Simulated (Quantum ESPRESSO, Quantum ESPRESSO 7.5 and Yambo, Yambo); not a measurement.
## A GW chain in Yambo: MgF2 (1T monolayer)

Aim: the G0W0 gap of MgF2 (1T monolayer) on PBE, step by step.

Calculated with Quantum ESPRESSO 7.5 and Yambo 5.3.0; PBE and many-body steps on it, plane waves.

## Step 1: Starting point

The cell holds 3 atoms: 1 Mg and 2 F. Its edges and angles: a = 3.072 Å, b = 3.072 Å, c = 14.000 Å, α = 90.0°, β = 90.0°, γ = 120.0°. Vacuum lies along c.

The structure was relaxed with PBE. The runs that relaxed it are not among those shown.

## Step 2: Ground state

This step: Quantum ESPRESSO 7.5; DFT, PBE, plane waves, norm-conserving pseudopotentials.

The ground-state density comes first.

The input, pw.in:

```
&control
  calculation = 'scf'
  prefix = 'x'
  outdir = 'o'
  pseudo_dir = 'pseudo'
/
&system
  ibrav = 0
  nat = 3
  ntyp = 2
  ecutwfc = 76.0
  nbnd = 17
  force_symmorphic = .true.
/
&electrons
  conv_thr = 1e-10
  electron_maxstep = 80
  mixing_beta = 0.5
/
ATOMIC_SPECIES
  Mg 24.305 Mg.upf
  F 18.998 F.upf
CELL_PARAMETERS angstrom
  3.0721990747 0.0000000003 0.0000000000
  -1.5360995376 2.6606024441 0.0000000000
  0.0000000000 0.0000000000 14.0000000000
ATOMIC_POSITIONS crystal
  Mg 0.0000000000 0.0000000000 0.5000000000
  F 0.3333333333 0.6666666667 0.5681603242
  F 0.6666666667 0.3333333333 0.4318396758
K_POINTS automatic
  12 12 1 0 0 0
```

Started as:

```console
> OMP_NUM_THREADS=1 mpirun -n 4 pw.x -nk 4 -in pw.in > pw.out
```

The log of the run:

```text
Program PWSCF v.7.5 starts

     This program is part of the open-source Quantum ESPRESSO suite
     for quantum simulation of materials; please cite
         "P. Giannozzi et al., J. Phys.:Condens. Matter 21 395502 (2009);
         "P. Giannozzi et al., J. Phys.:Condens. Matter 29 465901 (2017);
         "P. Giannozzi et al., J. Chem. Phys. 152 154105 (2020);
     in publications or presentations arising from this work. More details at
     Message from routine setup:
     using ibrav=0 with symmetry is DISCOURAGED, use correct ibrav instead

     G-vector sticks info

     bravais-lattice index     =            0
     lattice parameter (alat)  =       5.8056  a.u.
     unit-cell volume          =     772.2430 (a.u.)^3
     number of atoms/cell      =            3
     number of atomic types    =            2
     number of electrons       =        24.00
     number of Kohn-Sham states=           17
     kinetic-energy cutoff     =      76.0000  Ry
     charge density cutoff     =     304.0000  Ry
     scf convergence threshold =      1.0E-10
     mixing beta               =       0.5000
     number of iterations used =            8  plain     mixing
     Exchange-correlation= PBE
                           (   1   4   3   4   0   0   0)

     celldm(1)=   5.805615  celldm(2)=   0.000000  celldm(3)=   0.000000
     celldm(4)=   0.000000  celldm(5)=   0.000000  celldm(6)=   0.000000

     crystal axes: (cart. coord. in units of alat)
               a(1) = (   1.000000   0.000000   0.000000 )
               a(2) = (  -0.500000   0.866025   0.000000 )
               a(3) = (   0.000000   0.000000   4.556996 )

     reciprocal axes: (cart. coord. in units 2 pi/alat)
               b(1) = (  1.000000  0.577350 -0.000000 )
               b(2) = ( -0.000000  1.154701  0.000000 )
               b(3) = (  0.000000 -0.000000  0.219443 )
     Pseudo is Norm-conserving, Zval = 10.0
     Generated using ONCVPSP code by D. R. Hamann
     Using radial grid of 1510 points,  4 beta functions with:
     Pseudo is Norm-conserving + core correction, Zval =  7.0
     Generated using ONCVPSP code by D. R. Hamann
     Using radial grid of  832 points,  5 beta functions with:
     Mg               10.00    24.30500     Mg( 1.00)
     F                 7.00    18.99800     F ( 1.00)

     12 Sym. Ops., with inversion, found

   Cartesian axes

     site n.     atom                  positions (alat units)
         1        Mg     tau(   1) = (   0.0000000   0.0000000   2.2784982  )
         2        F      tau(   2) = (  -0.0000000   0.5773503   2.5891045  )
         3        F      tau(   3) = (   0.5000000   0.2886751   1.9678918  )

     number of k points=    19
                       cart. coord. in units 2pi/alat
        k(    1) = (   0.0000000   0.0000000   0.0000000), wk =   0.0138889
        k(    2) = (  -0.0000000   0.0962250   0.0000000), wk =   0.0833333
        k(    3) = (  -0.0000000   0.1924501   0.0000000), wk =   0.0833333
        k(    4) = (  -0.0000000   0.2886751   0.0000000), wk =   0.0833333
        k(    5) = (  -0.0000000   0.3849002   0.0000000), wk =   0.0833333
        k(    6) = (  -0.0000000   0.4811252   0.0000000), wk =   0.0833333
        k(    7) = (   0.0000000  -0.5773503   0.0000000), wk =   0.0416667
        k(    8) = (   0.0833333   0.1443376   0.0000000), wk =   0.0833333
        k(    9) = (   0.0833333   0.2405626   0.0000000), wk =   0.1666667
        k(   10) = (   0.0833333   0.3367877   0.0000000), wk =   0.1666667
     [... 7 further rows ...]
        k(   18) = (   0.2500000   0.5292377   0.0000000), wk =   0.1666667
        k(   19) = (   0.3333333   0.5773503   0.0000000), wk =   0.0277778

     Dense  grid:    69021 G-vectors     FFT dimensions: (  36,  36, 150)

     Initial potential from superposition of free atoms

     starting charge      23.9992, renormalised to      24.0000
     Starting wfcs are   13 randomized atomic wfcs +    4 random wfcs

     per-process dynamical memory:    57.5 Mb

     Self-consistent Calculation

     iteration #  1     ecut=    76.00 Ry     beta= 0.50

     total energy              =    -217.73347299 Ry
     estimated scf accuracy    <       0.32548127 Ry

     iteration #  2     ecut=    76.00 Ry     beta= 0.50

     total energy              =    -217.82059947 Ry
     estimated scf accuracy    <       0.03271254 Ry

     iteration #  3     ecut=    76.00 Ry     beta= 0.50

     total energy              =    -217.82510767 Ry
     estimated scf accuracy    <       0.00346993 Ry

     iteration #  4     ecut=    76.00 Ry     beta= 0.50

     total energy              =    -217.82531070 Ry
     estimated scf accuracy    <       0.00010825 Ry

     iteration #  5     ecut=    76.00 Ry     beta= 0.50

     total energy              =    -217.82534076 Ry
     estimated scf accuracy    <       0.00000780 Ry

     iteration #  6     ecut=    76.00 Ry     beta= 0.50

     total energy              =    -217.82534248 Ry
     estimated scf accuracy    <       0.00000022 Ry

     iteration #  7     ecut=    76.00 Ry     beta= 0.50

     total energy              =    -217.82534248 Ry
     estimated scf accuracy    <       0.00000008 Ry

     iteration #  8     ecut=    76.00 Ry     beta= 0.50

     total energy              =    -217.82534250 Ry
     estimated scf accuracy    <          5.7E-09 Ry

     iteration #  9     ecut=    76.00 Ry     beta= 0.50

     End of self-consistent calculation

          k = 0.0000 0.0000 0.0000 (  8509 PWs)   bands (ev):

   -77.2604 -44.0523 -44.0058 -44.0058 -26.5811 -25.7483  -8.4509  -7.4583
    -7.4583  -6.8400  -6.8400  -6.7059   1.1433   2.7140   3.4243   4.9631
     5.2885

          k =-0.0000 0.0962 0.0000 (  8572 PWs)   bands (ev):

   -77.2601 -44.0516 -44.0098 -44.0066 -26.5502 -25.7487  -8.4413  -7.6288
    -7.4836  -6.9498  -6.8539  -6.6243   1.3792   2.8578   3.5771   5.1288
     5.4277

          k =-0.0000 0.1925 0.0000 (  8600 PWs)   bands (ev):

   -77.2594 -44.0495 -44.0205 -44.0088 -26.4634 -25.7513  -8.4482  -7.9863
    -7.5509  -7.1795  -6.8926  -6.5141   2.0228   3.2824   4.0323   5.6094
     5.8389

          k =-0.0000 0.2887 0.0000 (  8618 PWs)   bands (ev):

     [... further k-points ...]

     highest occupied, lowest unoccupied level (ev):    -6.4726    1.1433

!    total energy              =    -217.82534250 Ry
     estimated scf accuracy    <          3.6E-11 Ry

     The total energy is the sum of the following terms:
     one-electron contribution =    -805.06772152 Ry
     hartree contribution      =     402.81062784 Ry
     xc contribution           =     -38.26154865 Ry
     ewald contribution        =     222.69329984 Ry

     convergence has been achieved in   9 iterations

     XML data file, charge density, pseudopotentials, collected wavefunctions

=------------------------------------------------------------------------------=
   JOB DONE.
=------------------------------------------------------------------------------=
```

It took 10 s on 4 MPI ranks of Arm Neoverse V2, shared host; peak memory 0.4 GiB.

This step gave:

```yaml
total_energy: -2963.6648 eV
gap: 7.616 eV
k_of_the_valence_top: 0.1667, 0.1667, 0
k_of_the_conduction_bottom: 0, 0, 0
least_direct_gap: 7.849 eV
```

The gap is indirect, with the least direct gap 0.23 eV higher.

## Step 3: Bands along the symmetry lines

Levels along a band path, at the cheap level, show where the edges lie and whether the meshes to come will hold them.

The input, pw.in:

```
&control
  calculation = 'bands'
  prefix = 'x'
  outdir = 'o'
  pseudo_dir = 'pseudo'
/
&system
  ibrav = 0
  nat = 3
  ntyp = 2
  ecutwfc = 76.0
  nbnd = 18
  force_symmorphic = .true.
/
&electrons
  conv_thr = 1e-9
  electron_maxstep = 80
  diago_full_acc = .true.
  diago_thr_init = 5e-6
/
ATOMIC_SPECIES
  Mg 24.305 Mg.upf
  F 18.998 F.upf
CELL_PARAMETERS angstrom
  3.0721990747 0.0000000003 0.0000000000
  -1.5360995376 2.6606024441 0.0000000000
  0.0000000000 0.0000000000 14.0000000000
ATOMIC_POSITIONS crystal
  Mg 0.0000000000 0.0000000000 0.5000000000
  F 0.3333333333 0.6666666667 0.5681603242
  F 0.6666666667 0.3333333333 0.4318396758
K_POINTS crystal
  25
  0.00000000 0.00000000 0.00000000 1
  0.06250000 0.00000000 0.00000000 1
  0.12500000 0.00000000 0.00000000 1
  0.18750000 0.00000000 0.00000000 1
  0.25000000 0.00000000 0.00000000 1
  0.31250000 0.00000000 0.00000000 1
  0.37500000 0.00000000 0.00000000 1
  0.43750000 0.00000000 0.00000000 1
  0.50000000 0.00000000 0.00000000 1
  0.47916667 0.04166667 0.00000000 1
  0.45833333 0.08333333 0.00000000 1
  0.43750000 0.12500000 0.00000000 1
  0.41666666 0.16666666 0.00000000 1
  0.39583333 0.20833333 0.00000000 1
  0.37500000 0.25000000 0.00000000 1
  0.35416666 0.29166666 0.00000000 1
  0.33333333 0.33333333 0.00000000 1
  0.29166666 0.29166666 0.00000000 1
  0.25000000 0.25000000 0.00000000 1
  0.20833333 0.20833333 0.00000000 1
  0.16666666 0.16666666 0.00000000 1
  0.12500000 0.12500000 0.00000000 1
  0.08333333 0.08333333 0.00000000 1
  0.04166667 0.04166667 0.00000000 1
  0.00000000 0.00000000 0.00000000 1
```

The log of the run:

```text
[banner, memory and clock lines left out]
Program PWSCF v.7.5 starts

     Atomic positions and unit cell read from directory:
     o/x.save/

     Message from routine setup:
     using ibrav=0 with symmetry is DISCOURAGED, use correct ibrav instead

     G-vector sticks info

     bravais-lattice index     =            0
     lattice parameter (alat)  =       5.8056  a.u.
     unit-cell volume          =     772.2430 (a.u.)^3
     number of atoms/cell      =            3
     number of atomic types    =            2
     number of electrons       =        24.00
     number of Kohn-Sham states=           18
     kinetic-energy cutoff     =      76.0000  Ry
     charge density cutoff     =     304.0000  Ry
     Exchange-correlation= PBE
                           (   1   4   3   4   0   0   0)

     celldm(1)=   5.805615  celldm(2)=   0.000000  celldm(3)=   0.000000
     celldm(4)=   0.000000  celldm(5)=   0.000000  celldm(6)=   0.000000

     crystal axes: (cart. coord. in units of alat)
               a(1) = (   1.000000   0.000000   0.000000 )
               a(2) = (  -0.500000   0.866025   0.000000 )
               a(3) = (   0.000000   0.000000   4.556996 )

     reciprocal axes: (cart. coord. in units 2 pi/alat)
               b(1) = (  1.000000  0.577350 -0.000000 )
               b(2) = ( -0.000000  1.154701  0.000000 )
               b(3) = (  0.000000 -0.000000  0.219443 )
     Pseudo is Norm-conserving, Zval = 10.0
     Generated using ONCVPSP code by D. R. Hamann
     Using radial grid of 1510 points,  4 beta functions with:
     Pseudo is Norm-conserving + core correction, Zval =  7.0
     Generated using ONCVPSP code by D. R. Hamann
     Using radial grid of  832 points,  5 beta functions with:
     Mg               10.00    24.30500     Mg( 1.00)
     F                 7.00    18.99800     F ( 1.00)

     12 Sym. Ops., with inversion, found

   Cartesian axes

     site n.     atom                  positions (alat units)
         1        Mg     tau(   1) = (   0.0000000   0.0000000   2.2784982  )
         2        F      tau(   2) = (  -0.0000000   0.5773503   2.5891045  )
         3        F      tau(   3) = (   0.5000000   0.2886751   1.9678918  )

     number of k points=    25
                       cart. coord. in units 2pi/alat
        k(    1) = (   0.0000000   0.0000000   0.0000000), wk =   0.0800000
        k(    2) = (   0.0625000   0.0360844   0.0000000), wk =   0.0800000
        k(    3) = (   0.1250000   0.0721688   0.0000000), wk =   0.0800000
[...]
[... 13 further rows ...]
        k(   24) = (   0.0416667   0.0721688   0.0000000), wk =   0.0800000
        k(   25) = (   0.0000000   0.0000000   0.0000000), wk =   0.0800000

     Dense  grid:    69021 G-vectors     FFT dimensions: (  36,  36, 150)

     The potential is recalculated from file :
     o/x.save/charge-density

     Starting wfcs are   13 randomized atomic wfcs +    5 random wfcs

     Band Structure Calculation

     End of band structure calculation

          k = 0.0000 0.0000 0.0000 (  8509 PWs)   bands (ev):

   -77.2603 -44.0523 -44.0057 -44.0057 -26.5811 -25.7483  -8.4509  -7.4582
    -7.4582  -6.8399  -6.8399  -6.7059   1.1433   2.7140   3.4243   4.9631
     5.2885   7.6460

          k = 0.0625 0.0361 0.0000 (  8546 PWs)   bands (ev):

   -77.2601 -44.0518 -44.0080 -44.0062 -26.5635 -25.7484  -8.4448  -7.5597
[...]
5.3669   7.7305

          k = 0.1250 0.0722 0.0000 (  8600 PWs)   bands (ev):

[...]
5.6002   7.9792

[...]
k = 0.0417 0.0722 0.0000 (  8566 PWs)   bands (ev):

[...]
5.3930   7.7585

          k = 0.0000 0.0000 0.0000 (  8509 PWs)   bands (ev):

   -77.2603 -44.0523 -44.0057 -44.0057 -26.5811 -25.7483  -8.4509  -7.4582
    -7.4582  -6.8399  -6.8399  -6.7059   1.1433   2.7140   3.4243   4.9631
     5.2885   7.6460

     XML data file, pseudopotentials, collected wavefunctions
```

The job ended after 5.1 s (4 MPI ranks; peak memory 0.32 GiB).

This step gave:

| Quantity | Value |
| --- | --- |
| gap | 7.616 eV |
| k of the valence top | 0.1667, 0.1667, 0 |
| k of the conduction bottom | 0, 0, 0 |
| least direct gap | 7.849 eV |

The gap is 7.616 eV, as in the run before at this level.

Electronic bands along the path, in eV, zero at the top of the highest filled band:

```
  point  band 9  band 10  band 11  band 12  band 13  band 14  band 15  band 16
      Γ   -0.99    -0.37    -0.37    -0.23     7.62     9.19     9.90    11.44
halfway   -1.17    -0.84    -0.47    -0.01     9.42    10.44    11.25    12.83
      M   -1.33    -0.58    -0.53    -0.27    12.71    13.10    13.71    13.93
halfway   -1.69    -0.85    -0.42    -0.21    13.26    13.39    14.00    14.35
      K   -2.15    -1.07    -0.27    -0.27    13.86    14.29    14.29    14.68
halfway   -1.40    -0.73    -0.60     0.00     9.93    10.86    11.69    13.28
      Γ   -0.99    -0.37    -0.37    -0.23     7.62     9.19     9.90    11.44
```

## Step 4: Empty states on the mesh, 9×9×1 mesh, 65 bands

The sums over transitions need many empty states on a uniform mesh; this step solves for them.

The input, pw.in:

```
&control
  calculation = 'nscf'
  prefix = 'x'
  outdir = 'o'
  pseudo_dir = 'pseudo'
/
&system
  ibrav = 0
  nat = 3
  ntyp = 2
  ecutwfc = 76.0
  nbnd = 65
  force_symmorphic = .true.
/
&electrons
  conv_thr = 1e-9
  electron_maxstep = 80
  diago_full_acc = .true.
  diago_thr_init = 5e-6
/
ATOMIC_SPECIES
  Mg 24.305 Mg.upf
  F 18.998 F.upf
CELL_PARAMETERS angstrom
  3.0721990747 0.0000000003 0.0000000000
  -1.5360995376 2.6606024441 0.0000000000
  0.0000000000 0.0000000000 14.0000000000
ATOMIC_POSITIONS crystal
  Mg 0.0000000000 0.0000000000 0.5000000000
  F 0.3333333333 0.6666666667 0.5681603242
  F 0.6666666667 0.3333333333 0.4318396758
K_POINTS automatic
  9 9 1 0 0 0
```

The log of the run:

```text
[banner, memory and clock lines left out]
Program PWSCF v.7.5 starts

     Atomic positions and unit cell read from directory:
     o/x.save/

     Message from routine setup:
     using ibrav=0 with symmetry is DISCOURAGED, use correct ibrav instead

     G-vector sticks info

     bravais-lattice index     =            0
     lattice parameter (alat)  =       5.8056  a.u.
     unit-cell volume          =     772.2430 (a.u.)^3
     number of atoms/cell      =            3
     number of atomic types    =            2
     number of electrons       =        24.00
     number of Kohn-Sham states=           65
     kinetic-energy cutoff     =      76.0000  Ry
     charge density cutoff     =     304.0000  Ry
     Exchange-correlation= PBE
                           (   1   4   3   4   0   0   0)

     celldm(1)=   5.805615  celldm(2)=   0.000000  celldm(3)=   0.000000
     celldm(4)=   0.000000  celldm(5)=   0.000000  celldm(6)=   0.000000

     crystal axes: (cart. coord. in units of alat)
               a(1) = (   1.000000   0.000000   0.000000 )
               a(2) = (  -0.500000   0.866025   0.000000 )
               a(3) = (   0.000000   0.000000   4.556996 )

     reciprocal axes: (cart. coord. in units 2 pi/alat)
               b(1) = (  1.000000  0.577350 -0.000000 )
               b(2) = ( -0.000000  1.154701  0.000000 )
               b(3) = (  0.000000 -0.000000  0.219443 )
     Pseudo is Norm-conserving, Zval = 10.0
     Generated using ONCVPSP code by D. R. Hamann
     Using radial grid of 1510 points,  4 beta functions with:
     Pseudo is Norm-conserving + core correction, Zval =  7.0
     Generated using ONCVPSP code by D. R. Hamann
     Using radial grid of  832 points,  5 beta functions with:
     Mg               10.00    24.30500     Mg( 1.00)
     F                 7.00    18.99800     F ( 1.00)

     12 Sym. Ops., with inversion, found

   Cartesian axes

     site n.     atom                  positions (alat units)
         1        Mg     tau(   1) = (   0.0000000   0.0000000   2.2784982  )
         2        F      tau(   2) = (  -0.0000000   0.5773503   2.5891045  )
         3        F      tau(   3) = (   0.5000000   0.2886751   1.9678918  )

     number of k points=    12
                       cart. coord. in units 2pi/alat
        k(    1) = (   0.0000000   0.0000000   0.0000000), wk =   0.0246914
        k(    2) = (  -0.0000000   0.1283001   0.0000000), wk =   0.1481481
        k(    3) = (  -0.0000000   0.2566001   0.0000000), wk =   0.1481481
[...]
k(   11) = (   0.2222222   0.5132002   0.0000000), wk =   0.2962963
        k(   12) = (   0.3333333   0.5773503   0.0000000), wk =   0.0493827

     Dense  grid:    69021 G-vectors     FFT dimensions: (  36,  36, 150)

     The potential is recalculated from file :
     o/x.save/charge-density

     Starting wfcs are   13 randomized atomic wfcs +   52 random wfcs

     Band Structure Calculation

     End of band structure calculation

          k = 0.0000 0.0000 0.0000 (  8509 PWs)   bands (ev):

   -77.2603 -44.0523 -44.0057 -44.0057 -26.5811 -25.7483  -8.4509  -7.4582
    -7.4582  -6.8399  -6.8399  -6.7059   1.1433   2.7140   3.4243   4.9631
     5.2885   7.6460   9.2396  12.4942  13.3869  13.8677  13.8677  14.2738
[...]
30.6065

          k =-0.0000 0.1283 0.0000 (  8598 PWs)   bands (ev):

[...]
31.6405

          k =-0.0000 0.2566 0.0000 (  8606 PWs)   bands (ev):

[...]
27.4286  27.7749  28.3010  28.7058  29.1235  29.6175  29.9635  30.0052
    30.0549  30.7636  30.8235  30.9663  31.2814  31.6959  31.7716  32.7412
    33.3891

          k =-0.0000 0.3849 0.0000 (  8664 PWs)   bands (ev):

     [... further k-points ...]

     highest occupied, lowest unoccupied level (ev):    -6.4808    1.1433

     XML data file, pseudopotentials, collected wavefunctions
```

The job ended after 9.9 s (4 MPI ranks; peak memory 0.46 GiB; 39 s of CPU time).

This step gave:

```
gap                                                           : 7.624 eV
k of the valence top                                          : 0.1111, 0.2222, 0
k of the conduction bottom                                    : 0, 0, 0
least direct gap                                              : 7.849 eV
k points computed                                             : 12
lowest point of the top converged band, above the valence top : 37.09 eV
```

On this mesh the gap is 7.624 eV.

(Continued in part 2 of 2.)

[Paths, hosts, dates, memory and timing lines, banners, echoed tables and standing remarks are left out of the program output.]

[Logs are printed without paths, hosts, clocks, repeated set-up lines and the standing remarks that a program may print on its own settings, such as how far it seeks lower states.]

[Runs of the session that timed out or met a known fault of the program may be left out.]

[Hosts, paths, dates, database ids (printed as entryN), source tags and the programs' standing remarks are cut or masked in the printed files.]
